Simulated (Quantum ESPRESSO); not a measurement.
# Band extrema and thermoelectric coefficients of PbSe, part 4 of 6

Wanted: the gap, valleys, effective masses and constant-relaxation-time transport of PbSe.

Quantum ESPRESSO 7.5; DFT PBEsol, scalar-relativistic, plane waves, GBRV ultrasoft pseudopotentials.

So far, gap on the ground-state mesh (eV): step 2 (a first look on a coarse mesh) 0.213; step 3 (relaxing the structure) 0.166. The relaxed cell has a = 6.097 Å (conventional setting).

## Step 5: Band mesh and path

A mesh of 18×18×18 points at fixed density shows where the extrema lie and feeds the interpolation.

File nscf.in:

```
&control
  verbosity = 'high'
   calculation = 'nscf'
   prefix = 'x'
   outdir = './tmp'
   pseudo_dir = './pseudo'
/
&system
  nbnd = 18
   ibrav = 0
   nat = 2
   ntyp = 2
   ecutwfc = 40.0
   ecutrho = 240.0
   occupations = 'smearing'
   smearing = 'gaussian'
   degauss = 0.002
/
&electrons
  diago_full_acc = .true.
  diago_thr_init = 1.0d-9
   conv_thr = 1.0d-12
   mixing_beta = 0.7
   electron_maxstep = 100
/
ATOMIC_SPECIES
 Se     78.9710  Se.upf
 Pb    207.2000  Pb.upf
CELL_PARAMETERS angstrom
     0.000000000    3.048601231    3.048601231
     3.048601231    0.000000000    3.048601231
     3.048601231    3.048601231    0.000000000
ATOMIC_POSITIONS crystal
 Se     0.000000000   0.000000000   0.000000000
 Pb     0.500000000   0.500000000   0.500000000
K_POINTS automatic
 18 18 18 0 0 0
```

Started as:

```console
> OMP_NUM_THREADS=1 mpirun -n 4 pw.x -nk 4 -in nscf.in > nscf.out
```

The log of the run:

```text
[banner, memory and clock lines left out]
Program PWSCF v.7.5

     Atomic positions and unit cell read from directory:
     ./tmp/x.save/

     Message from routine setup:
     using ibrav=0 with symmetry is DISCOURAGED, use correct ibrav instead

     G-vector sticks info

     bravais-lattice index     =            0
     lattice parameter (alat)  =       8.1473  a.u.
     unit-cell volume          =     382.4093 (a.u.)^3
     number of atoms/cell      =            2
     number of atomic types    =            2
     number of electrons       =        20.00
     number of Kohn-Sham states=           18
     kinetic-energy cutoff     =      40.0000  Ry
     charge density cutoff     =     240.0000  Ry
     Exchange-correlation= SLA  PW   PSX  PSC
                           (   1   4  10   8   0   0   0)

     celldm(1)=   8.147315  celldm(2)=   0.000000  celldm(3)=   0.000000
     celldm(4)=   0.000000  celldm(5)=   0.000000  celldm(6)=   0.000000

     crystal axes: (cart. coord. in units of alat)
               a(1) = (   0.000000   0.707107   0.707107 )
               a(2) = (   0.707107   0.000000   0.707107 )
               a(3) = (   0.707107   0.707107   0.000000 )

     reciprocal axes: (cart. coord. in units 2 pi/alat)
               b(1) = ( -0.707107  0.707107  0.707107 )
               b(2) = (  0.707107 -0.707107  0.707107 )
               b(3) = (  0.707107  0.707107 -0.707107 )

     PseudoPot. # 1 for Se read from file:
     ./pseudo/Se.upf
     Pseudo is Ultrasoft + core correction, Zval =  6.0
     Using radial grid of  877 points,  6 beta functions with:
                l(1) =   0
                l(2) =   0
                l(3) =   1
                l(4) =   1
                l(5) =   2
                l(6) =   2
     Q(r) pseudized with  8 coefficients,  rinner =    1.300   1.300   1.300
                                                       1.300   1.300

     PseudoPot. # 2 for Pb read from file:
     ./pseudo/Pb.upf
     Pseudo is Ultrasoft + core correction, Zval = 14.0
     Using radial grid of  899 points,  6 beta functions with:
                l(1) =   0
                l(2) =   0
                l(3) =   1
                l(4) =   1
                l(5) =   2
                l(6) =   2
     Q(r) pseudized with  6 coefficients,  rinner =    1.000   1.000   1.000
                                                       1.000   1.000

     atomic species   valence    mass     pseudopotential
     Se                6.00    78.97100     Se( 1.00)
     Pb               14.00   207.20000     Pb( 1.00)

     48 Sym. Ops., with inversion, found

   Cartesian axes

     site n.     atom                  positions (alat units)
         1        Se     tau(   1) = (   0.0000000   0.0000000   0.0000000  )
         2        Pb     tau(   2) = (   0.7071068   0.7071068   0.7071068  )

   Crystallographic axes

     site n.     atom                  positions (cryst. coord.)
         1        Se     tau(   1) = (  0.0000000  0.0000000  0.0000000  )
         2        Pb     tau(   2) = (  0.5000000  0.5000000  0.5000000  )

     number of k points=   195  Gaussian smearing, width (Ry)=  0.0020
                       cart. coord. in units 2pi/alat
        k(    1) = (   0.0000000   0.0000000   0.0000000), wk =   0.0003429
        k(    2) = (   0.0392837   0.0392837  -0.0392837), wk =   0.0027435
        k(    3) = (   0.0785674   0.0785674  -0.0785674), wk =   0.0027435
        k(    4) = (   0.1178511   0.1178511  -0.1178511), wk =   0.0027435
        k(    5) = (   0.1571348   0.1571348  -0.1571348), wk =   0.0027435
        k(    6) = (   0.1964186   0.1964186  -0.1964186), wk =   0.0027435
        [...]

                       cryst. coord.
        k(    1) = (   0.0000000   0.0000000   0.0000000), wk =   0.0003429
        k(    2) = (  -0.0000000  -0.0000000   0.0555556), wk =   0.0027435
        k(    3) = (  -0.0000000  -0.0000000   0.1111111), wk =   0.0027435
        k(    4) = (   0.0000000   0.0000000   0.1666667), wk =   0.0027435
        k(    5) = (  -0.0000000  -0.0000000   0.2222222), wk =   0.0027435
        k(    6) = (  -0.0000000  -0.0000000   0.2777778), wk =   0.0027435
        [...]

     Dense  grid:    23973 G-vectors     FFT dimensions: (  45,  45,  45)

     Smooth grid:    13107 G-vectors     FFT dimensions: (  36,  36,  36)

     Dynamical RAM for                 wfc:       0.45 MB

     Dynamical RAM for     wfc (w. buffer):       0.45 MB

     Dynamical RAM for           str. fact:       0.73 MB

     Dynamical RAM for           local pot:       0.00 MB

     Dynamical RAM for          nlocal pot:       0.90 MB

     Dynamical RAM for                qrad:       2.49 MB

     Dynamical RAM for          rho,v,vnew:       3.18 MB

     Dynamical RAM for           G-vectors:       1.47 MB

     Dynamical RAM for          h,s,v(r/c):       0.06 MB

     Dynamical RAM for          <psi|beta>:       0.01 MB

     Dynamical RAM for                 psi:       0.90 MB

     Dynamical RAM for                hpsi:       0.90 MB

     Dynamical RAM for                spsi:       0.90 MB

     Dynamical RAM for      wfcinit/wfcrot:       0.91 MB

     Dynamical RAM for           addusdens:      17.37 MB

     Check: negative core charge=   -0.000003

     The potential is recalculated from file :
     ./tmp/x.save/charge-density

     negative rho (up, down):  1.489E-02 0.000E+00
     Starting wfcs are   13 randomized atomic wfcs +    5 random wfcs

     Band Structure Calculation
     Davidson diagonalization with overlap

     Computing kpt #:     1  of    49 on this pool

     Computing kpt #:     2  of    49 on this pool

     Computing kpt #:     3  of    49 on this pool

     Computing kpt #:     4  of    49 on this pool

     Computing kpt #:     5  of    49 on this pool

     Computing kpt #:     6  of    49 on this pool

     Computing kpt #:     7  of    49 on this pool

     Computing kpt #:     8  of    49 on this pool

     Computing kpt #:     9  of    49 on this pool

     Computing kpt #:    10  of    49 on this pool

     Computing kpt #:    11  of    49 on this pool

     Computing kpt #:    12  of    49 on this pool

     Computing kpt #:    13  of    49 on this pool

     Computing kpt #:    14  of    49 on this pool

     Computing kpt #:    15  of    49 on this pool

     Computing kpt #:    16  of    49 on this pool

[...]
Computing kpt #:    42  of    49 on this pool

     Computing kpt #:    43  of    49 on this pool

     Computing kpt #:    44  of    49 on this pool

     Computing kpt #:    45  of    49 on this pool

     Computing kpt #:    46  of    49 on this pool

     Computing kpt #:    47  of    49 on this pool

     Computing kpt #:    48  of    49 on this pool

     Computing kpt #:    49  of    49 on this pool

     ethr =  1.00E-09,  avg # of iterations = 73.8

     End of band structure calculation

          k = 0.0000 0.0000 0.0000 (  1639 PWs)   bands (ev):

    -8.5676  -8.5676  -8.5676  -8.5655  -8.5655  -5.4929   1.8980   6.2927
     6.2927   6.2927  12.9172  12.9172  12.9172  14.6482  14.6482  14.6482
    16.1673  16.1911

          k = 0.0393 0.0393-0.0393 (  1648 PWs)   bands (ev):

    -8.5674  -8.5672  -8.5672  -8.5656  -8.5656  -5.4686   1.8107   6.3010
     6.3010   6.3552  12.6242  12.7512  12.7512  14.5795  14.7259  14.7259
    16.2198  16.5157

          k = 0.0786 0.0786-0.0786 (  1636 PWs)   bands (ev):

    -8.5690  -8.5690  -8.5671  -8.5630  -8.5630  -5.3965   1.5686   6.3259
     6.3259   6.5237  11.9921  12.3458  12.3458  14.4566  14.9311  14.9311
    16.2620  17.2035

          k = 0.1179 0.1179-0.1179 (  1627 PWs)   bands (ev):

    -8.5724  -8.5724  -8.5666  -8.5584  -8.5584  -5.2801   1.2169   6.3673
     6.3673   6.7560  11.2902  11.8422  11.8422  14.4113  15.2375  15.2375
    16.2767  18.0144

     [... levels at further points cut ...]
          k =-0.7071 0.3143-0.0000 (  1636 PWs)   bands (ev):

    -8.6673  -8.5651  -8.5603  -8.5486  -8.5196  -3.9670   0.1422   3.7223
     4.0240   7.2778  10.2024  12.9088  13.3167  15.4765  16.2810  16.3803
    20.0332  20.9286

     the Fermi energy is     8.3058 ev
     (compare with:     8.3059 eV, computed in scf)

     XML data file, pseudopotentials, collected wavefunctions
```

Wall time 59 s (4 MPI ranks of Arm Neoverse V1, shared host); peak memory 0.08 GiB; 3.9 min of CPU time.

This step gave:

```
gap on the band mesh : 0.166 eV
```

## Step 6: Bands along a path

The levels are followed along a path through the zone.

A path through the symmetry points, for the eye.

bands.in, as its differences from nscf.in of step 5:

```diff
@@ -2,3 +2,3 @@
   verbosity = 'high'
-   calculation = 'nscf'
+   calculation = 'bands'
    prefix = 'x'
@@ -35,3 +35,12 @@
  Pb     0.500000000   0.500000000   0.500000000
-K_POINTS automatic
- 18 18 18 0 0 0
+K_POINTS crystal
+ 50
+   0.000000000  0.000000000  0.000000000 1
+   0.062500000  0.000000000  0.062500000 1
+   0.125000000  0.000000000  0.125000000 1
+   0.187500000  0.000000000  0.187500000 1
+   0.250000000  0.000000000  0.250000000 1
+   0.312500000  0.000000000  0.312500000 1
+   0.375000000  0.000000000  0.375000000 1
+   0.437500000  0.000000000  0.437500000 1
+      [... 42 more points cut here ...]
```

Started as:

```console
> OMP_NUM_THREADS=1 mpirun -n 4 pw.x -nk 4 -in bands.in > bands.out
```

The log of the run:

```text
[banner, memory and clock lines left out]
Program PWSCF v.7.5

     Atomic positions and unit cell read from directory:
     ./tmp/x.save/

     Message from routine setup:
     using ibrav=0 with symmetry is DISCOURAGED, use correct ibrav instead

     G-vector sticks info

     bravais-lattice index     =            0
     lattice parameter (alat)  =       8.1473  a.u.
     unit-cell volume          =     382.4093 (a.u.)^3
     number of atoms/cell      =            2
     number of atomic types    =            2
     number of electrons       =        20.00
     number of Kohn-Sham states=           18
     kinetic-energy cutoff     =      40.0000  Ry
     charge density cutoff     =     240.0000  Ry
     Exchange-correlation= SLA  PW   PSX  PSC
                           (   1   4  10   8   0   0   0)

     celldm(1)=   8.147315  celldm(2)=   0.000000  celldm(3)=   0.000000
     celldm(4)=   0.000000  celldm(5)=   0.000000  celldm(6)=   0.000000

     crystal axes: (cart. coord. in units of alat)
               a(1) = (   0.000000   0.707107   0.707107 )
               a(2) = (   0.707107   0.000000   0.707107 )
               a(3) = (   0.707107   0.707107   0.000000 )

     reciprocal axes: (cart. coord. in units 2 pi/alat)
               b(1) = ( -0.707107  0.707107  0.707107 )
               b(2) = (  0.707107 -0.707107  0.707107 )
               b(3) = (  0.707107  0.707107 -0.707107 )

     PseudoPot. # 1 for Se read from file:
     ./pseudo/Se.upf
     Pseudo is Ultrasoft + core correction, Zval =  6.0
     Using radial grid of  877 points,  6 beta functions with:
                l(1) =   0
                l(2) =   0
                l(3) =   1
                l(4) =   1
                l(5) =   2
                l(6) =   2
     Q(r) pseudized with  8 coefficients,  rinner =    1.300   1.300   1.300
                                                       1.300   1.300

     PseudoPot. # 2 for Pb read from file:
     ./pseudo/Pb.upf
     Pseudo is Ultrasoft + core correction, Zval = 14.0
     Using radial grid of  899 points,  6 beta functions with:
                l(1) =   0
                l(2) =   0
                l(3) =   1
                l(4) =   1
                l(5) =   2
                l(6) =   2
     Q(r) pseudized with  6 coefficients,  rinner =    1.000   1.000   1.000
                                                       1.000   1.000

     atomic species   valence    mass     pseudopotential
     Se                6.00    78.97100     Se( 1.00)
     Pb               14.00   207.20000     Pb( 1.00)

     48 Sym. Ops., with inversion, found

   Cartesian axes

     site n.     atom                  positions (alat units)
         1        Se     tau(   1) = (   0.0000000   0.0000000   0.0000000  )
         2        Pb     tau(   2) = (   0.7071068   0.7071068   0.7071068  )

   Crystallographic axes

     site n.     atom                  positions (cryst. coord.)
         1        Se     tau(   1) = (  0.0000000  0.0000000  0.0000000  )
         2        Pb     tau(   2) = (  0.5000000  0.5000000  0.5000000  )

     number of k points=    50  Gaussian smearing, width (Ry)=  0.0020
                       cart. coord. in units 2pi/alat
        k(    1) = (   0.0000000   0.0000000   0.0000000), wk =   0.0400000
        k(    2) = (   0.0000000   0.0883883   0.0000000), wk =   0.0400000
        k(    3) = (   0.0000000   0.1767767   0.0000000), wk =   0.0400000
        k(    4) = (  -0.0000000   0.2651650   0.0000000), wk =   0.0400000
        k(    5) = (   0.0000000   0.3535534   0.0000000), wk =   0.0400000
        k(    6) = (   0.0000000   0.4419417  -0.0000000), wk =   0.0400000
        [...]

                       cryst. coord.
        k(    1) = (   0.0000000   0.0000000   0.0000000), wk =   0.0400000
        k(    2) = (   0.0625000   0.0000000   0.0625000), wk =   0.0400000
        k(    3) = (   0.1250000   0.0000000   0.1250000), wk =   0.0400000
        k(    4) = (   0.1875000   0.0000000   0.1875000), wk =   0.0400000
        k(    5) = (   0.2500000   0.0000000   0.2500000), wk =   0.0400000
        k(    6) = (   0.3125000   0.0000000   0.3125000), wk =   0.0400000
        [...]

     Dense  grid:    23973 G-vectors     FFT dimensions: (  45,  45,  45)

     Smooth grid:    13107 G-vectors     FFT dimensions: (  36,  36,  36)

     Dynamical RAM for                 wfc:       0.45 MB

     Dynamical RAM for     wfc (w. buffer):       0.45 MB

     Dynamical RAM for           str. fact:       0.73 MB

     Dynamical RAM for           local pot:       0.00 MB

     Dynamical RAM for          nlocal pot:       0.90 MB

     Dynamical RAM for                qrad:       2.49 MB

     Dynamical RAM for          rho,v,vnew:       3.18 MB

     Dynamical RAM for           G-vectors:       1.47 MB

     Dynamical RAM for          h,s,v(r/c):       0.06 MB

     Dynamical RAM for          <psi|beta>:       0.01 MB

     Dynamical RAM for                 psi:       0.90 MB

     Dynamical RAM for                hpsi:       0.90 MB

     Dynamical RAM for                spsi:       0.90 MB

     Dynamical RAM for      wfcinit/wfcrot:       0.91 MB

     Dynamical RAM for           addusdens:      17.37 MB

     Check: negative core charge=   -0.000003

     The potential is recalculated from file :
     ./tmp/x.save/charge-density

     negative rho (up, down):  1.489E-02 0.000E+00
     Starting wfcs are   13 randomized atomic wfcs +    5 random wfcs

     Band Structure Calculation
     Davidson diagonalization with overlap

     Computing kpt #:     1  of    13 on this pool

     Computing kpt #:     2  of    13 on this pool

     Computing kpt #:     3  of    13 on this pool

     Computing kpt #:     4  of    13 on this pool

     Computing kpt #:     5  of    13 on this pool

     Computing kpt #:     6  of    13 on this pool

     Computing kpt #:     7  of    13 on this pool

     Computing kpt #:     8  of    13 on this pool

     Computing kpt #:     9  of    13 on this pool

     Computing kpt #:    10  of    13 on this pool

     Computing kpt #:    11  of    13 on this pool

     Computing kpt #:    12  of    13 on this pool

     Computing kpt #:    13  of    13 on this pool

     ethr =  1.00E-09,  avg # of iterations = 64.5

     End of band structure calculation

          k = 0.0000 0.0000 0.0000 (  1639 PWs)   bands (ev):

    -8.5676  -8.5676  -8.5676  -8.5655  -8.5655  -5.4929   1.8980   6.2927
     6.2927   6.2927  12.9172  12.9172  12.9172  14.6482  14.6482  14.6482
    16.1673  16.1911

          k = 0.0000 0.0884 0.0000 (  1643 PWs)   bands (ev):

    -8.5683  -8.5680  -8.5658  -8.5658  -8.5647  -5.4517   1.7583   6.2316
     6.2316   6.5380  12.1466  12.8433  12.8433  14.2804  14.9424  14.9424
    16.2207  16.6793

          k = 0.0000 0.1768 0.0000 (  1623 PWs)   bands (ev):

    -8.5765  -8.5704  -8.5625  -8.5609  -8.5609  -5.3287   1.4340   6.0617
     6.0617   7.0995  10.8171  12.7581  12.7581  13.6670  15.6704  15.6704
    16.2477  16.9904

          k =-0.0000 0.2652 0.0000 (  1631 PWs)   bands (ev):

    -8.5931  -8.5736  -8.5592  -8.5534  -8.5534  -5.1283   1.0795   5.8175
     5.8175   7.3404  10.0420  12.7923  12.7923  13.0948  16.2602  16.6495
    16.6495  17.2683

     [... levels at further points cut ...]
          k = 0.0000 0.7071 0.0000 (  1660 PWs)   bands (ev):

    -8.7052  -8.5872  -8.5451  -8.5196  -8.5196  -3.9951   0.7842   3.0967
     4.8970   4.8970  11.7529  13.8421  13.8421  14.2709  16.2769  19.5848
    19.8655  20.9082

     XML data file, pseudopotentials, collected wavefunctions
```

Run time: 12 s. Hardware: 4 MPI ranks; peak memory 0.08 GiB.

Electronic bands along the path, in eV, zero at the Fermi or highest occupied level of the dense run; v1 is the highest filled band, c1 the lowest empty one:

| point | v3 | v2 | v1 | c1 | c2 | c3 | c4 |
| --- | --- | --- | --- | --- | --- | --- | --- |
| Γ | -2.01 | -2.01 | -2.01 | 4.61 | 4.61 | 4.61 | 6.34 |
| halfway | -2.76 | -2.76 | -1.78 | 2.28 | 4.31 | 4.66 | 4.66 |
| X | -5.21 | -3.41 | -3.41 | 3.45 | 5.54 | 5.54 | 5.96 |
| halfway | -5.10 | -3.27 | -3.16 | 3.63 | 5.01 | 5.22 | 5.79 |
| U | -4.79 | -2.89 | -2.55 | 3.26 | 3.92 | 5.34 | 5.64 |
| jump to K | -4.79 | -2.89 | -2.55 | 3.26 | 3.92 | 5.34 | 5.64 |
| halfway | -3.06 | -1.50 | -0.52 | 1.07 | 2.02 | 4.05 | 6.99 |
| Γ | -2.01 | -2.01 | -2.01 | 4.61 | 4.61 | 4.61 | 6.34 |
| halfway | -1.85 | -1.85 | -1.17 | 2.00 | 2.78 | 2.78 | 6.31 |
| L | -1.59 | -1.59 | -0.08 | 0.08 | 1.54 | 1.54 | 7.98 |
| halfway | -3.43 | -3.04 | -0.93 | 1.22 | 3.31 | 4.00 | 7.43 |
| W | -4.44 | -4.44 | -0.89 | 1.74 | 4.81 | 4.81 | 7.60 |
| halfway | -5.00 | -3.75 | -2.39 | 3.72 | 3.90 | 5.62 | 6.04 |
| X | -5.21 | -3.41 | -3.41 | 3.45 | 5.54 | 5.54 | 5.96 |

The electronic bands as a text plot (rows in eV, shown from -5.2 to 4.7 only):

```
    4.4 |+++++++  +         ++     ++++++              ++  ++ +
    4.0 | +     ++       ++   +++++  +   ++           ++     +
    3.6 |         ++++++++               ++                  ++++
    3.2 |       ++        ++       ++      +         ++
    2.8 |                          ++      ++       +
    2.4 |  ++ ++           +++   ++          ++      +      +
    2.0 |                     +++++         +  +  +++      +
    1.6 |    +              ++               ++ ++++   ++++
    1.2 |                     +++                    ++
    0.8 |                                      +    +
    0.3 |                                       + ++
   -0.1 |                                        +
   -0.5 |                       *              ** **
   -0.9 |    *                ** **          **     ********
   -1.3 |  **               **  *  **      **               *
   -1.7 | *   **              ** *****   ***********
   -2.1 |****              ***     ********         *
   -2.5 |    *           ***     **                 **       *
   -2.9 |     ****      ***     *                    **       **
   -3.4 |         *******     **                      *        **
   -3.8 |                                              *     **
   -4.2 |         *         **                          ** **
   -4.6 |                 **                              ***
   -5.0 |          *******                                   ****
         Γ           X  U|K            Γ         L        W     X
```

The path shows a direct gap of 0.17 eV (valence top at L, conduction bottom at L).

(Part 4 of 6 ends here.)

[Launcher and loader lines and one remark on files are left out of these logs.]

[Logs are printed without paths, hosts, clocks, repeated set-up lines and the standing remarks that a program may print on its own settings, such as how far it seeks lower states.]

[Hosts, paths, dates, database ids (printed as entryN), source tags and the programs' standing remarks are cut or masked in the printed files.]
